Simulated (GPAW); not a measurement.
# A GW chain in GPAW: SnGe (honeycomb monolayer), part 2 of 2

Wanted: ground state, empty states, screening and self-energy for SnGe (honeycomb monolayer).

GPAW 26.7.0; LDA and many-body steps on it, plane waves. Known limits of the many-body steps: not at the basis limit; no spin-orbit coupling.

So far. Step 3 (Ground state): The gap is direct, at (0.333, 0.333, 0.000). Step 4 (Empty states on the mesh, 6×6×1 mesh, 299 bands): On this mesh the gap is 0.207 eV.

**5. Screening and self-energy, 6×6×1 mesh, 134 bands, screening to 48 eV**

Now the one-shot GW correction: screening in the RPA, then the self-energy of the levels asked for.

This step: G0W0 on LDA, plane waves, PAW.

Input file run.py:

```python
import json
import numpy as np
from gpaw.mpi import world
from gpaw.response.g0w0 import G0W0

gw = G0W0('full.gpw',
    filename='gw',
    kpts=[0, 4],
    bands=(7, 11),
    ecut=48,
    nbands=134,
    truncation='2D',
    integrate_gamma='sphere',
    q0_correction=True,
    frequencies={'type': 'nonlinear', 'domega0': 0.15, 'omega2': 15.0},
    eta=0.1,
    nblocksmax=True)
gw.calculate()
res = {mode: {k: v for k, v in r.items() if k != 'sigma_eskwn'}
       for mode, r in gw.all_results.items()}

if world.rank == 0:
    with open('result.json', 'w') as f:
        json.dump(res, f, default=lambda x: x.tolist())
```

Started as:

```
$ mpirun -n 4 gpaw python run.py
```

Numbers of over 12 decimals in the logs are rounded to 6 here.

The program printed:

```text
Using integrator: PointIntegrator
NonLinearFrequencyDescriptor(from 0.000 to 67.346 eV, 158 points)
Nonperiodic BCs:  [False False  True]
Using integrator: PointIntegrator
NonLinearFrequencyDescriptor(from 0.000 to 67.346 eV, 158 points)
Nonperiodic BCs:  [False False  True]
Applying analytical 2D correction to W:
    Evaluating Gamma point contribution to W on a 17x17x1 grid
  ___  _ _ _
 |   || | | |
 | | || | | |
 |__ ||_____|
 |___|

BZ k-points: Symmetries present (total): 6

  [... matrices ...]
36 k-points: 6 x 6 x 1 Monkhorst-Pack grid + [1/12,1/12,0.000000]
7 k-points in the irreducible part of the Brillouin zone
       k-points in crystal coordinates                weights
   0:     0.00000000    0.00000000    0.00000000          1/36
   1:     0.16666667    0.00000000    0.00000000          6/36
   2:     0.33333333   -0.16666667    0.00000000          6/36
   3:     0.33333333    0.00000000    0.00000000          6/36
   4:     0.33333333    0.33333333    0.00000000          2/36
   5:     0.50000000    0.33333333    0.00000000         12/36
   6:     0.50000000    0.50000000    0.00000000          3/36

Distributing spins, k-points and bands (1 x 2 x 4) over 1 process
Number of blocks: 4

Quasi particle states:
k-points (IBZ indices): [0, 4]
Band range: (7, 11)
  [... matrices ...]
Computational parameters:
Plane wave cut-off: 48 eV
Number of bands: 134
Coulomb cutoff: 2D
Broadening: 0.1 eV

fxc modes: GW
Kernel: RPA
Using full-frequency real axis integration
Summing all q:

Calculating screened Coulomb potential
2D Coulomb truncation
NonLinearFrequencyDescriptor(from 0.000 to 67.346 eV, 158 points)
Removing empty qpoint cache files...

Calculating chi0 body with:
    Ground state adapter containing:
    Number of spins: 1
    Number of kpoints: 36
    Number of irreducible kpoints: 7
    Number of completely occupied states: 9
    Number of partially occupied states: 9
    Occupied states memory: 3.391479 M / cpu

    Linear response parametrization:
    q_c: [1.3877787807814457e-17, 1.3877787807814457e-17, 0.0]
    Number of frequency points: 158
    Planewave cutoff: 48.0
    Number of bands: 134
    Number of planewaves: 139
    Broadening (eta): 0.1
    comm.size: 4
    kncomm.size: 1
    blockcomm.size: 4

    Memory estimate of potentially large arrays:
        chi0_wGG: 11.645195 M / cpu
Integrating chi0 body.

Symmetries of q_c:
    Direct symmetries (Uq -> q): 6
    Indirect symmetries (TUq -> q): 6
In total 12 allowed symmetries.

  [... matrices ...]
7 groups of equivalent kpoints. 80.555556% reduction.

Integral kind: spectral function
Integrating chi0 head and wings.

Symmetries of q_c:
    Direct symmetries (Uq -> q): 6
    Indirect symmetries (TUq -> q): 6
In total 12 allowed symmetries.

  [... matrices ...]
7 groups of equivalent kpoints. 80.555556% reduction.

Integral kind: spectral function wings

Calculating chi0 body with:
    Ground state adapter containing:
    Number of spins: 1
    Number of kpoints: 36
    Number of irreducible kpoints: 7
    Number of completely occupied states: 9
    Number of partially occupied states: 9
[... the further q-points ...]

Results:
f:      Occupation numbers
eps:     KS-eigenvalues [eV]
vxc:     KS vxc [eV]
exx:     Exact exchange [eV]
sigma:   Self-energies [eV]
dsigma:  Self-energy derivatives
Z:       Renormalization factors
qp:      QP-energies [eV]

k-point 0 (0): (0.000, 0.000, 0.000)                GW
band       f     eps     vxc     exx   sigma  dsigma       Z      qp
                                                                   GW
   7   1.000  -1.922 -14.156 -15.001   1.078  -0.551   0.645  -1.772
   8   1.000  -1.922 -14.156 -15.001   1.078  -0.551   0.645  -1.772
   9   0.000  -1.197 -14.058 -10.211  -2.568  -0.549   0.646  -0.371
  10   0.000   0.619  -7.385  -4.017  -3.084  -0.638   0.610   0.792

k-point 1 (4): (0.333, 0.333, 0.000)                GW
band       f     eps     vxc     exx   sigma  dsigma       Z      qp
                                                                   GW
   7   1.000  -5.061 -11.675 -14.070   2.483  -0.788   0.559  -5.012
   8   1.000  -1.701 -11.313 -11.130   0.055  -0.600   0.625  -1.553
   9   0.000  -1.495 -11.034  -8.475  -2.013  -0.612   0.621  -1.155
  10   0.000   2.448  -7.705  -3.877  -3.500  -0.484   0.674   2.670
```

Wall time 47 s (4 MPI ranks of Arm Neoverse V1, shared host); peak memory 1.4 GiB.

This step gave:

* G0W0 gap on the points computed: 0.3975 eV
* least direct G0W0 gap on the computed points: 0.3975 eV
* Z at the valence top: 0.6250
* Z at the conduction bottom: 0.6205
* starting gap on the mesh: 0.2069 eV
* k of the valence top: 0.3333, 0.3333, 0
* k of the conduction bottom: 0.3333, 0.3333, 0

The gap on the mesh goes from 0.21 eV to 0.40 eV, a correction of +0.19 eV.

Limits: finite bands, cutoff and mesh; no spin-orbit coupling. v1 is the top filled band, c1 the lowest empty one. Levels before and after the correction, in eV, zero at the valence-band top of each column:

```
           conduction bottom  valence top
Kohn-Sham               0.21         0.00
     G0W0               0.40         0.00
```

```
                        level  energy (eV)
Kohn-Sham  (0.333 0.333 0) v2       -3.360
Kohn-Sham  (0.333 0.333 0) v1        0.000
Kohn-Sham  (0.333 0.333 0) c1        0.207
Kohn-Sham  (0.333 0.333 0) c2        4.150
     G0W0  (0.333 0.333 0) v2       -3.459
     G0W0  (0.333 0.333 0) v1        0.000
     G0W0  (0.333 0.333 0) c1        0.397
     G0W0  (0.333 0.333 0) c2        4.223
```

**6. Where the time went**

Times are wall times on 4 MPI ranks of Arm Neoverse V1, shared host, good to a factor of about two.

```
                     step     time  share  memory (GiB)
               relaxation     48 s   22 %           1.0
             ground state    6.5 s    3 %          0.69
 empty states on the mesh  1.9 min   53 %           5.0
screening and self-energy     47 s   22 %           1.4
```

**7. What came out**

```yaml
lda_gap: 0.21 eV, direct
g0w0_gap_on_the_mesh: 0.40 eV
gw_settings: 6×6×1 mesh, 134 bands, screening to 48 eV, full frequency, Hilbert transform
known_limits: not at the basis limit; no spin-orbit coupling
```

What this shows: G0W0 moves the gap on the mesh from 0.21 eV to 0.40 eV (+0.19 eV), with Z of 0.62 and 0.62 at the edges. Only 2 of the mesh's irreducible points were corrected, so a valley elsewhere could overtake. The dearest step here is «empty states on the mesh». Bands and cutoff are finite, so the gap is not at the basis limit. The miss can reach some tenths of an eV and take either sign; the mesh is an error of its own. These stock PAW sets were not made for GW; the filled d or f shell of Ge lies in the frozen core, which bears on start and correction. In the G0W0 run levels were corrected at 2 k points alone, so a gap called «on the mesh» is the least over those, and an edge elsewhere would be missed. The many-body steps are scalar-relativistic: spin-orbit coupling is not in them.

[Paths, hosts, dates, memory and timing lines, banners, echoed tables and standing remarks are left out of the program output.]

[Logs are printed without paths, hosts, clocks, repeated set-up lines and the standing remarks that a program may print on its own settings, such as how far it seeks lower states.]

[Runs of the session that timed out or met a known fault of the program may be left out.]

[Hosts, paths, dates, database ids (printed as entryN), source tags and the programs' standing remarks are cut or masked in the printed files.]
